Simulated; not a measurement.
# A MgS/LiCl heterostructure: alignment and tunnelling, part 4 of 5

Aim: the band alignment of MgS/LiCl and what a thin layer of the second crystal passes. The lead is MgS rock salt(001) and the layer set into it LiCl rock salt(001), on a common net of side 3.698 Å (+0.0 % and +1.6 % against typed lattice constants near PBE's). Layer spacings come from each crystal relaxed along the normal on that net, and the joins take the mean spacing. The first steps treat the bulk crystals alone. r2SCAN has lattice constants of its own, so the true strain differs.

r2SCAN DFT, plane waves, PAW files (the session's first sound run).

So far. Step 10 (Transmission through the layer, stack MgS 7 / LiCl 5 …): At the listed wavevectors the lead's channels close after +0.03 eV and open again at +3.54 eV (grid energies). At +3.74 eV, 0.2 eV over the upper of these grid energies, the mean transmission is 1.6e-5, and at -0.17 eV it is 2.7e-6. In the worse lead the potential repeats within 1.2 meV, which the program lets pass.

The structure was built from a prototype and need not be the compound's stable phase.

### 11. Side by side

Times are for 4 threads of Arm Neoverse V2, shared host. The runs compared:

| no. | barrier thickness (Å) | potential step in the lower lead (meV) | time | memory (GiB) |
| --- | --- | --- | --- | --- |
| 1 | 2.55 | 1.3 | 14 s | 1.4 |
| 2 | 5.07 | 1.2 | 23 s | 1.8 |
| 3 | 7.58 | 1.1 | 21 s | 1.8 |
| 4 | 10.1 | 1.2 | 32 s | 2.2 |
| 5 | 12.61 | 1.2 | 29 s | 2.3 |

The runs together. Table of transmission, mean over the listed wavevectors by energy, zero at the highest filled level on the SCF mesh:

| energy (eV) | 2.55 | 5.07 | 7.58 | 10.1 | 12.61 |
| --- | --- | --- | --- | --- | --- |
| -1.5000 | 0.412 | 0.0404 | 0.00410 | 4.3e-4 | 4.5e-5 |
| -1.2300 | 0.506 | 0.0400 | 0.00333 | 2.9e-4 | 2.6e-5 |
| -1.0500 | 0.526 | 0.0378 | 0.00286 | 2.3e-4 | 1.9e-5 |
| -0.9600 | 0.525 | 0.0362 | 0.00263 | 2.0e-4 | 1.6e-5 |
| -0.7800 | 0.506 | 0.0323 | 0.00219 | 1.6e-4 | 1.2e-5 |
| -0.5100 | 0.433 | 0.0246 | 0.00154 | 1.0e-4 | 7.2e-6 |
| -0.2400 | 0.292 | 0.0145 | 8.5e-4 | 5.4e-5 | 3.6e-6 |
| 0.0300 | 0.0296 | 0.00116 | 5.6e-5 | 3.2e-6 | 2.0e-7 |
| 0.2100 | 0 | 0 | 0 | 0 | 0 |
| 0.4800 | 0 | 0 | 0 | 0 | 0 |
| 0.7500 | 0 | 0 | 0 | 0 | 0 |
| 1.0200 | 0 | 0 | 0 | 0 | 0 |
| 1.2900 | 0 | 0 | 0 | 0 | 0 |
| 1.4700 | 0 | 0 | 0 | 0 | 0 |
| 1.7400 | 0 | 0 | 0 | 0 | 0 |
| 2.0100 | 0 | 0 | 0 | 0 | 0 |
| 2.2800 | 0 | 0 | 0 | 0 | 0 |
| 2.4600 | 0 | 0 | 0 | 0 | 0 |
| 2.7300 | 0 | 0 | 0 | 0 | 0 |
| 3.0000 | 0 | 0 | 0 | 0 | 0 |
| 3.2700 | 0 | 0 | 0 | 0 | 0 |
| 3.5400 | 0.0274 | 1.8e-6 | 3.2e-5 | 4.9e-6 | 9.4e-7 |
| 3.7200 | 0.133 | 2.0e-5 | 3.0e-4 | 5.1e-5 | 1.2e-5 |
| 3.9900 | 0.364 | 3.8e-4 | 0.00243 | 5.4e-4 | 1.7e-4 |
| 4.2600 | 0.704 | 0.00822 | 0.0231 | 0.00820 | 0.00399 |
| 4.5300 | 0.988 | 0.459 | 0.717 | 0.727 | 0.810 |
| 4.6200 | 0.669 | 0.986 | 0.931 | 0.943 | 0.956 |
| 4.7100 | 0.905 | 0.988 | 0.926 | 0.820 | 0.775 |
| 4.9800 | 1.14 | 0.793 | 0.752 | 0.842 | 0.991 |
| 5.2500 | 1.46 | 0.751 | 0.816 | 0.999 | 0.835 |

### 12. Aligning the bands

This step: Band offsets by the line-up of averaged potentials, r2SCAN DFT, plane waves, PAW files.

The middles of both crystals in the thickest stack are taken as bulk-like. The averaged potential there ties each bulk run's band edges to one scale.

align.yaml reads:

```yaml
offset:
  left: { bulk: { run: MgS.run }, window: [5.815, 11.002], period: 2.5932 }
  right: { bulk: { run: LiCl.run }, window: [21.689, 25.894], period: 2.5152 }
  interface: { run: b5.run, axis: 3 }
```

The run is started by

```sh
> dft align-bands align.yaml -- --threads 4 --pin off
```

Numbers of over 12 decimals in the logs are rounded to 6 here.

Log:

```text
valence offset -2.707 eV, conduction offset +0.960 eV (right less left)
  left: levels by r2scan on the potential of r2scan; from 5.82 to 11.00 Å its average varies by 0.0007 eV and climbs by +0.0002; the bulk's density to 0.00 %
  right: levels by r2scan on the potential of r2scan; from 21.69 to 25.89 Å its average varies by 0.0094 eV and climbs by -0.0067; the bulk's density to 0.00 %
  line-up +1.3928 eV
```

Run time: 0.07 s. Hardware: 4 threads of Arm Neoverse V2, shared host.

Numbers from this step:

* valence-band offset: -2.707 eV
* conduction-band offset: 0.9604 eV
* line-up of the mean potentials: 1.393 eV
* climb of the potential across the left window: 2.41e-4 eV
* climb of the potential across the right window: -0.006711 eV

The valence offset is -2.71 eV. Inside the windows the averaged potential varies by 0.0094 eV at most, within the program's limit of 0.03 eV. By hand: the valence edge lies +3.282 eV from the mean potential in the first crystal and -0.817 eV in the second, and the means differ by +1.393 eV across the join, so the offset is (-0.817) − (+3.282) + (+1.393) = -2.707 eV.

### 13. The alignment as a diagram

This step: Band alignment, r2SCAN DFT, plane waves, PAW files.

No new run: the edges on one scale.

Band alignment, in eV, zero at the valence edge of the left side:

|  | conduction bottom | valence top |
| --- | --- | --- |
| MgS (r2SCAN) | 3.41 | 0.00 |
| LiCl (r2SCAN) | 4.37 | -2.71 |

### 14. Relaxing the interfaces

This step: r2SCAN DFT, plane waves, PAW files.

The stack is relaxed at a fixed cell, since the spacings at the joins were only estimated. The total length stays as laid. The atoms in the middle of the lead are held.

input.yaml reads:

```yaml
crystal:
  lattice:
    - [3.698, 0.0, 0.0]
    - [0.0, 3.698, 0.0]
    - [0.0, 0.0, 30.7280700994]
  atoms:
    - { symbol: S, position: [0.0, 0.0, 0.0] }
    - { symbol: Mg, position: [0.5, 0.5, 0.0] }
    - { symbol: S, position: [0.5, 0.5, 0.0843915136] }
    - { symbol: Mg, position: [0.0, 0.0, 0.0843915136] }
    - { symbol: S, position: [0.0, 0.0, 0.1687830271] }
    - { symbol: Mg, position: [0.5, 0.5, 0.1687830271] }
    - { symbol: S, position: [0.5, 0.5, 0.2531745407] }
    - { symbol: Mg, position: [0.0, 0.0, 0.2531745407] }
    - { symbol: S, position: [0.0, 0.0, 0.3375660543] }
    - { symbol: Mg, position: [0.5, 0.5, 0.3375660543] }
    - { symbol: S, position: [0.5, 0.5, 0.4219575678] }
    - { symbol: Mg, position: [0.0, 0.0, 0.4219575678] }
    - { symbol: S, position: [0.0, 0.0, 0.5063490814] }
    - { symbol: Mg, position: [0.5, 0.5, 0.5063490814] }
    - { symbol: Cl, position: [0.5, 0.5, 0.5894707787] }
    - { symbol: Li, position: [0.0, 0.0, 0.5894707787] }
    - { symbol: Cl, position: [0.0, 0.0, 0.6713226597] }
    - { symbol: Li, position: [0.5, 0.5, 0.6713226597] }
    - { symbol: Cl, position: [0.5, 0.5, 0.7531745407] }
    - { symbol: Li, position: [0.0, 0.0, 0.7531745407] }
    - { symbol: Cl, position: [0.0, 0.0, 0.8350264217] }
    - { symbol: Li, position: [0.5, 0.5, 0.8350264217] }
    - { symbol: Cl, position: [0.5, 0.5, 0.9168783027] }
    - { symbol: Li, position: [0.0, 0.0, 0.9168783027] }
kpoints:
  mp_grid: { grid: [8, 8, 1] }
scf:
  occupations: { method: fixed }
  max_iter: 120
hamiltonian:
  xc: r2scan
relax:
  f_tol: 0.03
  max_steps: 40
  constraints: [{ sites: [2, 3, 4, 5, 6, 7, 8, 9, 10, 11] }]
output:
  forces: true
```

The run is started by

```sh
> dft run input.yaml --threads 4 --pin off --max-ram 10240MiB --backend cpu --events-out ev --progress --plain --runs-dir out
```

Log:

```text
[...]
Crystal: 24 atoms, lattice volume = 420.213 Å³
Basis set: ecut = 500 eV, 10705 PW (Γ), exchange–correlation on 108×108×900 points (64 copies of the dense FFT grid, shifted against one another)
Bands: 105, of which v1, the nominal top of the filled ones, is band 81 counted from 1 (80 counted from 0)
Symmetry: 16 space group operations
[...]
k-points: 15 of 64
[...]
SCF iter   1: F=—  HF=-26312.357425 eV  |F-HF|=—  |Δ(HF+E_count)|=         —  Δρ=5.95e-3  dr2=1.23e-1  dr2_τ=6.03e-2  ethr=1.77e-3  ⟨swp⟩=4.5  Hψ=4692  notcnv=0  defer=304
[...]
SCF iter   6: F=-26312.754660 eV  HF=-26312.754661 eV  |F-HF|=6.97e-7  |Δ(HF+E_count)|=   2.70e-6  Δρ=1.47e-5  dr2=2.13e-6  dr2_τ=9.11e-8  ethr=1.04e-8  ⟨swp⟩=2.7  Hψ=4834  notcnv=0
SCF 1 converged in 6 iterations: F = -26312.754660 eV  dr2 = 2.13e-6
[...]
relax step   1: F+E_penalty+E_count = -26312.75466017 eV  Δ(F+E_penalty+E_count) = +0.000e0 eV  max|allowed force component| = 3.983e-1 eV/Å  Δτ_max = 0.0000 Å  (6 SCF iters, dr2 threshold 2.25e-5 eV, accepted)
[...]
SCF iter   5: F=-26312.787556 eV  HF=-26312.787556 eV  |F-HF|=7.89e-8  |Δ(HF+E_count)|=   3.25e-6  Δρ=1.25e-5  dr2=1.12e-6  dr2_τ=4.48e-8  ethr=6.12e-9  ⟨swp⟩=4.0  Hψ=4704  notcnv=0
SCF 2 converged in 5 iterations: F = -26312.787556 eV  dr2 = 1.12e-6
[...]
relax step   2: F+E_penalty+E_count = -26312.78755599 eV  Δ(F+E_penalty+E_count) = -3.290e-2 eV  max|allowed force component| = 7.361e-2 eV/Å  Δτ_max = 0.0492 Å  (5 SCF iters, dr2 threshold 9.92e-6 eV, accepted)
SCF iter   1: F=—  HF=-26312.790729 eV  |F-HF|=—  |Δ(HF+E_count)|=         —  Δρ=8.33e-4  dr2=2.89e-3  dr2_τ=1.29e-2  ethr=2.34e-5  ⟨swp⟩=4.8  Hψ=3193  notcnv=0  defer=255
[...]
SCF iter   6: F=-26312.790489 eV  HF=-26312.790489 eV  |F-HF|=4.79e-9  |Δ(HF+E_count)|=   6.10e-8  Δρ=1.18e-6  dr2=1.40e-8  dr2_τ=6.13e-10  ethr=6.17e-11  ⟨swp⟩=4.0  Hψ=4549  notcnv=0
SCF 3 converged in 6 iterations: F = -26312.790489 eV  dr2 = 1.40e-8
relax step   3: F+E_penalty+E_count = -26312.79048903 eV  Δ(F+E_penalty+E_count) = -2.933e-3 eV  max|allowed force component| = 2.951e-2 eV/Å  Δτ_max = 0.0222 Å  (6 SCF iters, accepted)
[...]
SCF iter   2: F=-26312.790489 eV  HF=-26312.790489 eV  |F-HF|=1.21e-9  |Δ(HF+E_count)|=  9.42e-10  Δρ=6.81e-7  dr2=2.21e-9  dr2_τ=7.32e-11  ethr=8.64e-12  ⟨swp⟩=3.0  Hψ=3500  notcnv=0
SCF 4 converged in 2 iterations: F = -26312.790489 eV  dr2 = 2.21e-9
SCF converged after 2 iterations
Free energy (F): -26312.790489 eV
[...]
Internal energy: -26312.790489 eV  (E = F + TS)
E sigma→0 (E₀):  -26312.790489 eV
Fermi energy:    4.845858 eV
[...]
--- Forces (eV/Å), atoms counted from 1 ---
  atom   1  S      0.00000000     0.00000000     0.02950845
  atom   2  Mg    -0.00000000     0.00000000     0.01663042
  atom   3  S      0.00000000     0.00000000     0.09741544
  atom   4  Mg     0.00000000     0.00000000    -0.09963017
  atom   5  S      0.00000000     0.00000000     0.00176455
  atom   6  Mg     0.00000000     0.00000000     0.00182591
  atom   7  S      0.00000000    -0.00000000     0.00000000
  atom   8  Mg     0.00000000    -0.00000000     0.00000000
  atom   9  S      0.00000000     0.00000000    -0.00176455
  atom  10  Mg     0.00000000     0.00000000    -0.00182591
  atom  11  S      0.00000000     0.00000000    -0.09741544
  atom  12  Mg     0.00000000     0.00000000     0.09963017
  atom  13  S      0.00000000     0.00000000    -0.02950845
  atom  14  Mg    -0.00000000     0.00000000    -0.01663042
  atom  15  Cl    -0.00000000     0.00000000     0.00730237
  atom  16  Li     0.00000000     0.00000000     0.01803038
  atom  17  Cl    -0.00000000     0.00000000    -0.02174769
  atom  18  Li     0.00000000     0.00000000     0.02730004
  atom  19  Cl     0.00000000    -0.00000000     0.00000000
  atom  20  Li     0.00000000    -0.00000000     0.00000000
  atom  21  Cl    -0.00000000     0.00000000     0.02174769
  atom  22  Li    -0.00000000     0.00000000    -0.02730004
  atom  23  Cl    -0.00000000     0.00000000    -0.00730237
  atom  24  Li    -0.00000000     0.00000000    -0.01803038
  max |Σ_I F_I| component: 3.47e-17 eV/Å
--- Relaxed structure (3 steps of the walk, 3 accepted, 0 SCFs on fresh bases) ---
  F+E_penalty+E_count = -26312.79048903 eV   max|allowed force component| = 2.951e-2 eV/Å
  atoms:
    - { symbol: S, position: [0, 0, -0.00037824] }
    - { symbol: Mg, position: [0.500000, 0.500000, 0.00127892] }
    - { symbol: S, position: [0.500000, 0.500000, 0.084392] }
    - { symbol: Mg, position: [0.0, 0.0, 0.084392] }
    - { symbol: S, position: [0.0, 0.0, 0.1687830271] }
    - { symbol: Mg, position: [0.500000, 0.500000, 0.1687830271] }
    - { symbol: S, position: [0.500000, 0.500000, 0.2531745407] }
    - { symbol: Mg, position: [0.0, 0.0, 0.2531745407] }
    - { symbol: S, position: [0.0, 0.0, 0.3375660543] }
    - { symbol: Mg, position: [0.500000, 0.500000, 0.3375660543] }
    - { symbol: S, position: [0.500000, 0.500000, 0.4219575678] }
    - { symbol: Mg, position: [0.0, 0.0, 0.4219575678] }
    - { symbol: S, position: [0, 0.0, 0.506727] }
    - { symbol: Mg, position: [0.500000, 0.500000, 0.505070] }
    - { symbol: Cl, position: [0.500000, 0.500000, 0.590177] }
    - { symbol: Li, position: [0, 0, 0.587807] }
    - { symbol: Cl, position: [0, 0, 0.671473] }
    - { symbol: Li, position: [0.500000, 0.500000, 0.671888] }
    - { symbol: Cl, position: [0.500000, 0.500000, 0.753175] }
    - { symbol: Li, position: [0, 0, 0.753175] }
    - { symbol: Cl, position: [0, 0, 0.834876] }
    - { symbol: Li, position: [0.500000, 0.500000, 0.834461] }
    - { symbol: Cl, position: [0.500000, 0.500000, 0.916172] }
    - { symbol: Li, position: [0, 0, 0.918542] }
```

The job ended after 43 s (4 threads; peak memory 2.2 GiB).

The steps of the relaxation:

| step | energy less that of the first step (eV) | largest force component (eV/Å) |
| --- | --- | --- |
| 1 | 0.0000 | 0.3983 |
| 2 | -0.0329 | 0.0736 |
| 3 | -0.0358 | 0.0295 |

The run keeps the 16 symmetry operations that it works with, so distortions that break them were not tested.

The atoms that moved most (Å):

| atom | dx | dy | dz | length |
| --- | --- | --- | --- | --- |
| Li16 | 0.000 | 0.000 | -0.051 | 0.051 |
| Li24 | 0.000 | 0.000 | 0.051 | 0.051 |
| Mg14 | 0.000 | 0.000 | -0.039 | 0.039 |
| Mg2 | 0.000 | 0.000 | 0.039 | 0.039 |
| Cl23 | 0.000 | 0.000 | -0.022 | 0.022 |
| Cl15 | 0.000 | 0.000 | 0.022 | 0.022 |
| Li18 | 0.000 | 0.000 | 0.017 | 0.017 |
| Li22 | 0.000 | 0.000 | -0.017 | 0.017 |

Numbers from this step:

```
free energy  : -26312.7905 eV
Fermi energy : 4.846 eV
```

The largest force component on a free atom ends at 0.030 eV/Å.

### 15. T(E) with relaxed joins, stack MgS 7 / LiCl 5, barrier thickness 12.61 Å

This step: r2SCAN DFT, plane waves, PAW files; ballistic transmission by layer matching, the first crystal as both leads.

T(E) again on the relaxed positions.

input.yaml reads:

```yaml
crystal:
  lattice:
    - [3.698, 0.0, 0.0]
    - [0.0, 3.698, 0.0]
    - [0.0, 0.0, 30.7280700994]
  atoms:
    - { symbol: S, position: [0.0, 0.0, -0.0003782399] }
    - { symbol: Mg, position: [0.5, 0.5, 0.0012789197] }
    - { symbol: S, position: [0.5, 0.5, 0.0843915136] }
    - { symbol: Mg, position: [0.0, 0.0, 0.0843915136] }
    - { symbol: S, position: [0.0, 0.0, 0.1687830271] }
    - { symbol: Mg, position: [0.5, 0.5, 0.1687830271] }
    - { symbol: S, position: [0.5, 0.5, 0.2531745407] }
    - { symbol: Mg, position: [0.0, 0.0, 0.2531745407] }
    - { symbol: S, position: [0.0, 0.0, 0.3375660543] }
    - { symbol: Mg, position: [0.5, 0.5, 0.3375660543] }
    - { symbol: S, position: [0.5, 0.5, 0.4219575678] }
    - { symbol: Mg, position: [0.0, 0.0, 0.4219575678] }
    - { symbol: S, position: [0.0, 0.0, 0.5067273213] }
    - { symbol: Mg, position: [0.5, 0.5, 0.5050701617] }
    - { symbol: Cl, position: [0.5, 0.5, 0.5901771991] }
    - { symbol: Li, position: [0.0, 0.0, 0.5878069499] }
    - { symbol: Cl, position: [0.0, 0.0, 0.6714731234] }
    - { symbol: Li, position: [0.5, 0.5, 0.6718880616] }
    - { symbol: Cl, position: [0.5, 0.5, 0.7531745407] }
    - { symbol: Li, position: [0.0, 0.0, 0.7531745407] }
    - { symbol: Cl, position: [0.0, 0.0, 0.834875958] }
    - { symbol: Li, position: [0.5, 0.5, 0.8344610198] }
    - { symbol: Cl, position: [0.5, 0.5, 0.9161718823] }
    - { symbol: Li, position: [0.0, 0.0, 0.9185421315] }
kpoints:
  mp_grid: { grid: [8, 8, 1] }
scf:
  occupations: { method: fixed }
  max_iter: 120
hamiltonian:
  xc: r2scan
output:
  eigenvalues: true
  dos: null
  transmission:
    leads: [[6, 8]]
    kpoints: [[0.0, 0.0]]
    e_range: [-1.5, 5.4]
    de: 0.09
  write_potential: true
  write_density: true
  volumetric_format: npy
checkpoint:
  write: relaxed.run
  compress: false
  write_wavefunctions: false
```

Log:

```text
[...]
Crystal: 24 atoms, lattice volume = 420.213 Å³
Basis set: ecut = 500 eV, 10705 PW (Γ), exchange–correlation on 108×108×900 points (64 copies of the dense FFT grid, shifted against one another)
Bands: 105, of which v1, the nominal top of the filled ones, is band 81 counted from 1 (80 counted from 0)
Symmetry: 16 space group operations
[...]
k-points: 15 of 64
[...]
SCF iter   1: F=—  HF=-26312.380923 eV  |F-HF|=—  |Δ(HF+E_count)|=         —  Δρ=5.93e-3  dr2=8.31e-2  dr2_τ=6.02e-2  ethr=1.77e-3  ⟨swp⟩=4.4  Hψ=5037  notcnv=0  defer=294
[...]
SCF iter   7: F=-26312.790489 eV  HF=-26312.790489 eV  |F-HF|=2.19e-9  |Δ(HF+E_count)|=   4.01e-9  Δρ=2.54e-6  dr2=3.53e-8  dr2_τ=1.40e-9  ethr=6.17e-11  ⟨swp⟩=19.3  Hψ=10189  notcnv=0
SCF 1 converged in 7 iterations: F = -26312.790489 eV  dr2 = 3.53e-8
[...]
transmission: 12 of 45 steps passed
transmission: 20 of 45 steps passed
[...]
transmission: 45 of 45 steps passed
SCF converged after 7 iterations
Free energy (F): -26312.790489 eV
[...]
Internal energy: -26312.790489 eV  (E = F + TS)
E sigma→0 (E₀):  -26312.790489 eV
Fermi energy:    4.845877 eV
[...]
--- Band table (eV; the first three rows and the last of 15) ---
  k-point 0: bands = [... 77 lower, 4.6551, 4.6811, 4.8459, 4.8459, 8.4875, 8.9538, 9.4465, 9.7674, ... 20 higher]
  k-point 1: bands = [... 77 lower, 4.6313, 4.6545, 4.7201, 4.8270, 8.8950, 9.3272, 9.8743, 10.1846, ... 20 higher]
  k-point 2: bands = [... 77 lower, 4.4320, 4.4747, 4.6290, 4.7478, 9.5481, 9.9133, 10.3648, 10.6154, ... 20 higher]
  k-point 14: bands = [... 77 lower, 3.1256, 3.1256, 3.3620, 3.4022, 8.4933, 8.6602, 8.9041, 9.4010, ... 20 higher]
--- Transmission ---
  basis      : 145 plane waves across, 45 finite elements along
  points     : 1, as listed
[...]
channels       : 0.000000e0 a spin
[...]
slowest decay  : 0.2712 /Å at (0.0000, 0.0000)
  junction   : crystal 0 to crystal 0, 8.38 to 36.51 Å
    transmission   : 0.000000e0 a spin
[...]
```

It took 27 s on 4 threads; peak memory 2.3 GiB.

This step gave:

```yaml
gap_on_the_k_mesh: 3.642 eV
potential_step_in_the_lower_lead: 2 meV
```

(Part 4 of 5 ends here.)

[Logs are printed without paths, hosts, clocks, repeated set-up lines and the standing remarks that a program may print on its own settings, such as how far it seeks lower states.]

[Hosts, paths, dates, database ids (printed as entryN), source tags and the programs' standing remarks are cut or masked in the printed files.]
